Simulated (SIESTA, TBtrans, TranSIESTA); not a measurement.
# 7 atomic layers of Ge(001) between NiSi2(001) leads (relaxed at zero bias, lead layers held): electron transport, part 5 of 5

Which level of theory is enough for the transmission of 7 atomic layers of Ge(001) between NiSi2(001) leads (relaxed at zero bias, lead layers held)? The current runs along the third cell vector; the first and last atoms are layers of the leads.

SIESTA 5.4.2, TranSIESTA 5.4.2 and TBtrans 5.4.2; PBE, numerical atomic orbitals (DZP), PseudoDojo norm-conserving files converted to PSML; other levels are named step by step (the session's first sound run).

So far, conductance (G₀): step 5 (transmission at zero bias, case PBE, DZP) 0.170; step 7 (T(E) at 0 V, case energy shift 0.02 Ry) 0.178; step 9 (T(E) at 0 V, case two zetas on s and p semicore shells) 0.171; step 11 (T(E) at 0 V, case basis SZ) 0.146; step 13 (transmission at zero bias, case basis TZP) 0.174.

## (16) The junction at zero bias, case energy shift 0.1 Ry

This step: PBE, numerical atomic orbitals (DZP), PseudoDojo norm-conserving files converted to PSML; open system by non-equilibrium Green functions (TranSIESTA 5.4.2).

System of this step: 7 atomic layers of Ge(001) between NiSi2(001) leads as built, then relaxed. The cell holds 45 atoms: 12 Ni, 26 Si and 7 Ge. Its edges and angles: a = 3.847 Å, b = 3.847 Å, c = 44.632 Å, α = 90.0°, β = 90.0°, γ = 90.0°. Regions: left electrode layer, 12 atoms (4 Ni and 8 Si); scattering region, 21 atoms (4 Ni, 10 Si and 7 Ge); right electrode layer, 12 atoms (4 Ni and 8 Si). The structure's axis is c.

Changed here: energy shift 0.1 Ry. The electrode was run again at this level first.

Contents of DEV.fdf:

```
SystemLabel DEV
NumberOfAtoms 45
NumberOfSpecies 3
%block ChemicalSpeciesLabel
  1 28 Ni
  2 14 Si
  3 32 Ge
%endblock ChemicalSpeciesLabel
LatticeConstant 1.0 Ang
%block LatticeVectors
  3.846661 0.000000 0.000000
  0.000000 3.846661 0.000000
  0.000000 0.000000 44.632000
%endblock LatticeVectors
AtomicCoordinatesFormat Ang
%block AtomicCoordinatesAndAtomicSpecies
  0.000000 0.000000 0.680000 1
  1.923330 0.000000 2.040000 2
  0.000000 1.923330 2.040000 2
  1.923330 1.923330 3.400000 1
  1.923330 0.000000 4.760000 2
  0.000000 1.923330 4.760000 2
  0.000000 0.000000 6.120000 1
  1.923330 0.000000 7.480000 2
  0.000000 1.923330 7.480000 2
  1.923330 1.923330 8.840000 1
  1.923330 0.000000 10.200000 2
  0.000000 1.923330 10.200000 2
  -0.000000 -0.000001 11.502500 1
  1.923330 -0.000000 12.798784 2
  0.000002 1.923329 12.805565 2
  1.923331 1.923330 14.120530 1
  1.923332 -0.000000 15.339892 2
  0.000002 1.923334 15.499147 2
  0.000000 0.000005 17.133798 3
  1.923330 0.000000 18.736006 3
  1.923330 1.923331 20.192090 3
  -0.000000 1.923331 21.637312 3
  -0.000000 0.000000 23.084628 3
  1.923330 -0.000000 24.542647 3
  1.923330 1.923330 26.152085 3
  1.923331 -0.000000 27.964064 2
  -0.000000 1.923330 27.801378 2
  0.000000 -0.000000 29.193693 1
  1.923331 -0.000000 30.525637 2
  0.000000 1.923330 30.523394 2
  1.923330 1.923330 31.834152 1
  1.923331 -0.000000 33.143003 2
  -0.000000 1.923330 33.143888 2
  0.000000 0.000000 34.432000 1
  1.923330 0.000000 35.792000 2
  0.000000 1.923330 35.792000 2
  1.923330 1.923330 37.152000 1
  1.923330 0.000000 38.512000 2
  0.000000 1.923330 38.512000 2
  0.000000 0.000000 39.872000 1
  1.923330 0.000000 41.232000 2
  0.000000 1.923330 41.232000 2
  1.923330 1.923330 42.592000 1
  1.923330 0.000000 43.952000 2
  0.000000 1.923330 43.952000 2
%endblock AtomicCoordinatesAndAtomicSpecies
XC.Functional GGA
XC.Authors PBE
PAO.BasisSize DZP
PAO.EnergyShift 0.1 Ry
PAO.SplitNorm 0.15
Mesh.Cutoff 300 Ry
ElectronicTemperature 300 K
Spin non-polarized
MaxSCFIterations 75
SCF.MustConverge true
SCF.DM.Tolerance 0.002
SCF.H.Tolerance 0.03 eV
TS.SCF.DM.Tolerance 0.0001
TS.SCF.H.Tolerance 2.205e-04 Ry
SCF.Mixer.Method Pulay
SCF.Mixer.Weight 0.05
SCF.Mixer.History 10
WriteMullikenPop 1
%block kgrid.MonkhorstPack
  8 0 0 0.0
  0 8 0 0.0
  0 0 2 0.0
%endblock kgrid.MonkhorstPack
%block TS.Elecs
  Left
  Right
%endblock TS.Elecs
%block TS.Elec.Left
  HS ELEC.TSHS
  DM-init bulk
  chemical-potential Left
  semi-inf-direction -A3
  electrode-position 1
  bulk true
  Eta 0.0001 eV
  Out-of-core true
  tbt.Out-of-core false
%endblock TS.Elec.Left
%block TS.Elec.Right
  HS ELEC.TSHS
  DM-init bulk
  chemical-potential Right
  semi-inf-direction +A3
  electrode-position end -1
  bulk true
  Eta 0.0001 eV
  Out-of-core true
  tbt.Out-of-core false
%endblock TS.Elec.Right
%block TS.ChemPots
  Left
  Right
%endblock TS.ChemPots
%block TS.ChemPot.Left
  mu V/2
  contour.eq
    begin
      C-Left
      T-Left
    end
%endblock TS.ChemPot.Left
%block TS.Contour.C-Left
  part circle
  from -130.0 eV + V/2 to -10 kT + V/2
  points 40
  method g-legendre
%endblock TS.Contour.C-Left
%block TS.Contour.T-Left
  part tail
  from prev to inf
  points 10
  method g-fermi
%endblock TS.Contour.T-Left
%block TS.ChemPot.Right
  mu -V/2
  contour.eq
    begin
      C-Right
      T-Right
    end
%endblock TS.ChemPot.Right
%block TS.Contour.C-Right
  part circle
  from -130.0 eV - V/2 to -10 kT - V/2
  points 40
  method g-legendre
%endblock TS.Contour.C-Right
%block TS.Contour.T-Right
  part tail
  from prev to inf
  points 10
  method g-fermi
%endblock TS.Contour.T-Right
TS.Elecs.Neglect.Principal true
TS.Contours.Eq.Pole 2.5 eV
%block TS.Contours.nEq
  neq
%endblock TS.Contours.nEq
%block TS.Contour.nEq.neq
  part line
  from -|V|/2 - 5 kT to |V|/2 + 5 kT
  delta 0.02 eV
  method mid-rule
%endblock TS.Contour.nEq.neq
Diag.ParallelOverK true
SaveElectrostaticPotential true
DM.UseSaveDM true
SolutionMethod transiesta
TS.Voltage 0 eV
TS.SCF.dQ.Converge false
TS.Contours.nEq.Eta 0.005 eV
```

Launch:

```
> OMP_NUM_THREADS=1 mpirun -n 8 siesta DEV.fdf > dzp.v0.scf0.out
```

What it wrote:

```text
[set-up: chosen lines alone; mixer, timer, moment and ruler lines and repeats of a warning are left out throughout]
                           *  WELCOME TO SIESTA  *
reinit: Reading from file DEV.fdf
reinit: System Label: DEV
Semicore shell(s) with  8 electrons included in the valence for Ni
Semicore shell(s) with 10 electrons included in the valence for Ge
# WARNING: This information might be incomplete!
siesta: System type = bulk
initatomlists: Number of atoms, orbitals, and projectors:     45   692   810
redata: Spin configuration                          = none
redata: Mesh Cutoff                                 =   300.0000 Ry
redata: Max. number of SCF Iter                     =       75
Total number of electrons:   418.000000
siesta: k-grid: Number of k-points = 77
Electrode: Left has very few k-points in the semi-infinite direction, at least 20 is recommended.
ts: Voltage                                         =    0.0000 Volts
ts: Electronic temperature                          =  300.000000 K
ts: Solution method                                 =    BTD
ts:           >> Electrodes <<
ts: >> Left
ts:   Semi-infinite direction for electrode         = negative wrt. E3
ts:   Chemical shift                                =    0.000000 eV
ts:   Electronic temperature                        =  300.000000 K
ts:   Bulk H, S in electrode region                 =    T
ts: >> Right
ts:   Semi-infinite direction for electrode         = positive wrt. E3
ts:   Chemical shift                                =    0.000000 eV
ts:   Electronic temperature                        =  300.000000 K
ts:   Bulk H, S in electrode region                 =    T
ts:            >> Residual contour <<
ts:    Number of poles                              =   16
ts:          >> Equilibrium contour <<
 Left principal cell is perfect!
 Right principal cell is perfect!
Attempting to read DM, EDM from TSDE file... Failed...
Attempting to read DM from file... Failed...
transiesta: Initialization run using siesta
InitMesh: MESH = 48 x 48 x 480 = 1105920
InitMesh: Mesh cutoff (required, used) =   300.000   319.663 Ry
[...]
iscf     Eharris(eV)        E_KS(eV)     FreeEng(eV)     dDmax    Ef(eV) dHmax(eV)
   scf:    1   -37762.585116   -62302.912390   -62302.953607  1.496904  5.639908**********
   scf:    2  2460362.708876   725298.221188   725298.194806  3.394156 23.588429**********
   scf:    3  -198966.893346   -58194.552878   -58194.627457  3.396362  4.599993**********
   scf:    4   -71827.912888   -72660.784135   -72660.823455  1.765305  5.918292286.870029
   scf:    5   -69229.575269   -71950.414713   -71950.473504  1.155525  4.808364647.638291
   scf:    6   -72764.603627   -73143.908113   -73143.962120  0.916190  4.239357443.423266
   scf:    7   -74794.142879   -74424.422196   -74424.449821  0.912170  2.032228143.514417
   scf:    8   -74542.005481   -74507.723435   -74507.755783  0.073340  1.884486 47.262024
   scf:    9   -74515.853461   -74512.790549   -74512.821283  0.027102  1.798266 36.791549
   scf:   10   -74521.089453   -74517.929142   -74517.960372  0.034188  1.572210 24.579334
   scf:   11   -74521.924164   -74520.164083   -74520.195821  0.016607  1.459517 15.135608
   scf:   12   -74523.337251   -74522.214862   -74522.246666  0.030336  1.330459  2.481115
   scf:   13   -74524.162587   -74523.253712   -74523.285677  0.031728  1.280263  2.895982
   scf:   14   -74524.151836   -74523.724451   -74523.756694  0.017994  1.252742  1.073136
   scf:   15   -74524.687896   -74524.267479   -74524.299856  0.040036  1.193719  1.436115
   scf:   16   -74524.321617   -74524.298077   -74524.330430  0.005510  1.186608  1.584236
   scf:   17   -74524.327098   -74524.314645   -74524.347036  0.002528  1.174937  0.706672
   scf:   18   -74524.336098   -74524.329203   -74524.361807  0.006265  1.165810  0.232732
   scf:   19   -74524.331737   -74524.330759   -74524.363410  0.000659  1.165178  0.195515
   scf:   20   -74524.332338   -74524.331660   -74524.364316  0.000746  1.164403  0.123888
   scf:   21   -74524.334150   -74524.333046   -74524.365721  0.001041  1.164721  0.089571
   scf:   22   -74524.333882   -74524.333507   -74524.366177  0.000599  1.163989  0.080113
   scf:   23   -74524.333853   -74524.333692   -74524.366364  0.000306  1.164036  0.100150
   scf:   24   -74524.334009   -74524.333872   -74524.366535  0.000458  1.162544  0.018540
SCF Convergence by DM+H criterion
max |DM_out - DM_in|         :     0.0004580210
max |H_out - H_in|      (eV) :     0.0185396823
SCF cycle converged after 24 iterations
[...]
*  WELCOME TO TRANSIESTA  *
[...]
transiesta: Initializing bulk DM in electrodes.
[...]
transiesta: Charge distribution, target =    418.00000
Total charge                  [Q]  :    418.13675
Device                        [D]  :    208.16902
Left                          [E1] :   102.24421
Left                 / device [C1] :     1.87569
Right                         [E2] :   102.24421
Right                / device [C2] :     1.84783
Other                         [O]  :      1.75579
Excess charge                [dQ]  :  1.36754E-01
ts-q:         D        E1        C1        E2        C2         dQ
ts-q:   208.563   102.244     2.025   102.244     1.866  0.697E+00
[...]
iscf     Eharris(eV)        E_KS(eV)     FreeEng(eV)     dDmax    Ef(eV) dHmax(eV)
ts-scf:    1   -87130.489981   -87133.415679   -87133.415679  0.157182  1.162544 17.500309
ts-q:   207.357   102.244     1.746   102.244     1.842 -0.811E+00
ts-scf:    2   -86974.049736   -87089.678677   -87089.678677  0.194607  1.162544 69.143680
ts-q:   207.825   102.244     1.913   102.244     1.807 -0.211E+00
ts-scf:    3   -87122.463504   -87131.645766   -87131.645766  0.092521  1.162544 13.433270
ts-q:   208.409   102.244     1.931   102.244     1.827  0.411E+00
ts-scf:    4 
[... cut ...]
[...]
ts-q:   208.167   102.244     1.850   102.244     1.777  0.384E-01
ts-scf:   14   -87132.234894   -87132.244462   -87132.244462  0.000221  1.162544  0.028352
ts-q:   208.168   102.244     1.851   102.244     1.777  0.392E-01
ts-scf:   15   -87132.224522   -87132.234591   -87132.234591  0.000236  1.162544  0.014852
ts-q:   208.168   102.244     1.850   102.244     1.777  0.392E-01
ts-scf:   16   -87132.233198   -87132.233891   -87132.233891  0.000069  1.162544  0.007325
ts-q:   208.168   102.244     1.850   102.244     1.777  0.392E-01
ts-scf:   17   -87132.225845   -87132.229868   -87132.229868  0.000133  1.162544  0.009038
ts-q:   208.168   102.244     1.850   102.244     1.777  0.392E-01
ts-scf:   18   -87132.233816   -87132.231845   -87132.231845  0.000056  1.162544  0.005493
ts-q:   208.168   102.244     1.850   102.244     1.777  0.392E-01
ts-scf:   19   -87132.232896   -87132.232369   -87132.232369  0.000036  1.162544  0.004678
ts-q:   208.168   102.244     1.850   102.244     1.777  0.392E-01
ts-scf:   20   -87132.235456   -87132.233916   -87132.233916  0.000021  1.162544  0.003431
ts-q:   208.168   102.244     1.850   102.244     1.777  0.392E-01
ts-scf:   21   -87132.237517   -87132.235717   -87132.235717  0.000032  1.162544  0.001168
SCF Convergence by DM+H criterion
max |DM_out - DM_in|         :     0.0000321637
max |H_out - H_in|      (eV) :     0.0011683686
     Q(TS) - Q(dev)          :     0.0392312002
SCF cycle converged after 21 iterations
[...]
siesta: E_KS(eV) =           -74525.8208
[...]
Max    1.562144    constrained
[...]
Max    1.562144    constrained
[...]
transiesta: Charge distribution, target =    418.00000
Total charge                  [Q]  :    418.03923
Device                        [D]  :    208.16780
Left                          [E1] :   102.24421
Left                 / device [C1] :     1.85020
Right                         [E2] :   102.24421
Right                / device [C2] :     1.77701
Other                         [O]  :      1.75579
Excess charge                [dQ]  :  3.92312E-02
[...]
siesta: Final energy (eV):
siesta:  Band Struct. =   -9464.297365
siesta:       Kinetic =   40648.673091
siesta:       Hartree =   30706.011921
siesta:         Edftu =       0.000000
siesta:       Eso     =       0.000000
siesta:    Ext. field =       0.000000
siesta:         Exch. =  -11645.171291
siesta:         Corr. =    -728.233033
siesta:     Bulk bias =       0.000000
siesta:   Exch.-corr. =  -12373.404324
siesta:  Ion-electron = -100199.841731
siesta:       Ion-ion =  -33307.259708
siesta:       Ekinion =       0.000000
siesta: D3 dispersion =       0.000000
siesta:         Total =  -74525.820751
ts:         E-dN  =       0.000000
ts:     Band Stru =   -4307.807773
ts:       Kinetic =   22421.385595
ts:      Ion-elec =  -94578.969202
ts:         Total =  -87132.235717
siesta:         Fermi =       1.162544
[...]
WARNING: BASIS_ENTHALPY and BASIS_HARRIS_ENTHALPY files are deprecated. They will be removed in future releases.
[...]
dhscf: Vacuum level (max, mean) =    2.131351    2.131351 eV
[...]
Job completed
Job completed
```

Run time: 8.2 min. Hardware: 8 MPI ranks of Arm Neoverse V2, shared host; peak memory 2.1 GiB.

The run finished; it serves as a test, and its numbers are not taken as the result.

The two runs compared:

```csv
quantity,this run,sound run,difference
excess charge of the open region (e),0.0392,-0.0125,0.0517
```

The two runs differ clearly in the excess charge of the open region: 0.0392 e against -0.0125 e.

## (17) T(E) at 0 V, case energy shift 0.1 Ry

This step: PBE, numerical atomic orbitals (DZP), PseudoDojo norm-conserving files converted to PSML; open system by non-equilibrium Green functions (TBtrans 5.4.2).

Contents of TBT.fdf:

```
TS.Voltage 0 eV
%block TBT.k
  14 0 0 0.0
  0 14 0 0.0
  0 0 1 0.0
%endblock TBT.k
%block TBT.Contour.line
  from -1.02 eV to 1.02 eV
  delta 0.04 eV
  method mid-rule
%endblock TBT.Contour.line
TBT.T.Bulk true
TBT.DOS.Gf true
TBT.T.Eig 0
TBT.Elecs.Eta 0.0001 eV
%include DEV.fdf
```

Launch:

```
> OMP_NUM_THREADS=1 mpirun -n 8 tbtrans TBT.fdf > dzp.v0.tbt0.out
```

What it wrote:

```text
[set-up: chosen lines alone; mixer, timer, moment and ruler lines and repeats of a warning are left out throughout]
                           *  WELCOME TO TBtrans  *
reinit: Reading from file TBT.fdf
reinit: System Label: DEV
tbt: Number of transport k-points = 100
tbt: Electronic temperature (reference)             =  300.0000 K
tbt: No applied bias
tbt:           >> Electrodes <<
tbt: >> Left
tbt:   Chemical shift                               =    0.000000 eV
tbt:   Electronic temperature                       =  300.000000 K
tbt:   Electrode self-energy imaginary Eta          =  0.1000E-03 eV
tbt: >> Right
tbt:   Chemical shift                               =    0.000000 eV
tbt:   Electronic temperature                       =  300.000000 K
tbt:   Electrode self-energy imaginary Eta          =  0.1000E-03 eV
ts:              >> TBtrans contour <<
 Left principal cell is perfect!
 Right principal cell is perfect!
Region (21): [A]-device
  [ 13 -- 33 ]
  [ 1 -- 12 ]
  [ 13 -- 18 ]
  [ 34 -- 45 ]
  [ 29 -- 33 ]
Region (5): [TRI] device region
tbt: [memory] sum of electrode and sparse: 10.324 MB
tbt: Estimated file size of DEV.TBT.nc: 13.531 MB
[...]
Currents (ensure entire Fermi function window):
Left -> Right, V [V] / I [A]:  0.00000     V /  0.00000     A
Left -> Right, V [V] / P [W]:  0.00000     V /  0.00000     W
```

It took 4.6 min on 8 MPI ranks; peak memory 0.43 GiB.

The run finished; it serves as a test, and its numbers are not taken as the result.

Side by side:

```csv
quantity,this run,sound run,difference
transmission at the Fermi level,0.065919,0.16200,-0.0961
open channels of the lead,0.92221,0.98396,-0.0618
conductance (G₀),0.077553,0.17032,-0.0928
conductance per area (S/m²),4.061e13,8.918e13,-4.9e13
```

One result that differs is the transmission at the Fermi level, 0.0659 against 0.162.

## (18) Results

| Property | Result |
| --- | --- |
| conductance, PBE, DZP | 0.170 G₀ |
| conductance, energy shift 0.02 Ry | 0.178 G₀ |
| conductance, two zetas on s and p semicore shells | 0.171 G₀ |
| conductance, basis SZ | 0.146 G₀ |
| conductance, basis TZP | 0.174 G₀ |
| largest force component left on a free atom in the relaxation shown, at its settings | 0.0488 eV/Å |

**Reading.** The conductance is 0.170 G0 by PBE, DZP and spans 0.146 (basis SZ) to 0.178 G0 (energy shift 0.02 Ry) over the 5 levels of the ladder counted here; side tests aren't counted. So the choice matters moderately. In the case PBE, DZP the junction passes 17 % of what the lead's channels allow. Among rungs that give a conductance the cost spans 12 to 346 core-minutes on shared hosts, where costs within about 30 % count as alike and the number of cycles enters too; among the ladder's rungs the cheapest within 10 % of the conductance by PBE, DZP is energy shift 0.02 Ry, a match at the Fermi level that need not hold over the whole curve. In the case basis SZ T(E) doesn't run one way near the Fermi level; it lies from 0.11 to 0.16 within 0.08 eV. The transverse mesh and the energy step were not refined, so the conductance is not shown to be converged. TranSIESTA warns that the electrodes have fewer than the 20 k-points along the current that it recommends. The barrier is strained to the lead's lattice, with one termination and registry; semilocal functionals give it too small a gap. Of the session's 20 records, 4 are not shown: repeated electrode runs and relaxations, cycles of the same form as earlier ones, some side tests of settings, or summaries that rest on unsound runs.

[Logs are printed without paths, hosts, clocks, repeated set-up lines and the standing remarks that a program may print on its own settings, such as how far it seeks lower states.]

[Hosts, paths, dates, database ids (printed as entryN), source tags and the programs' standing remarks are cut or masked in the printed files.]

[The hand estimate by Mott's formula is printed only where it lies within 25 % of the full integral.]
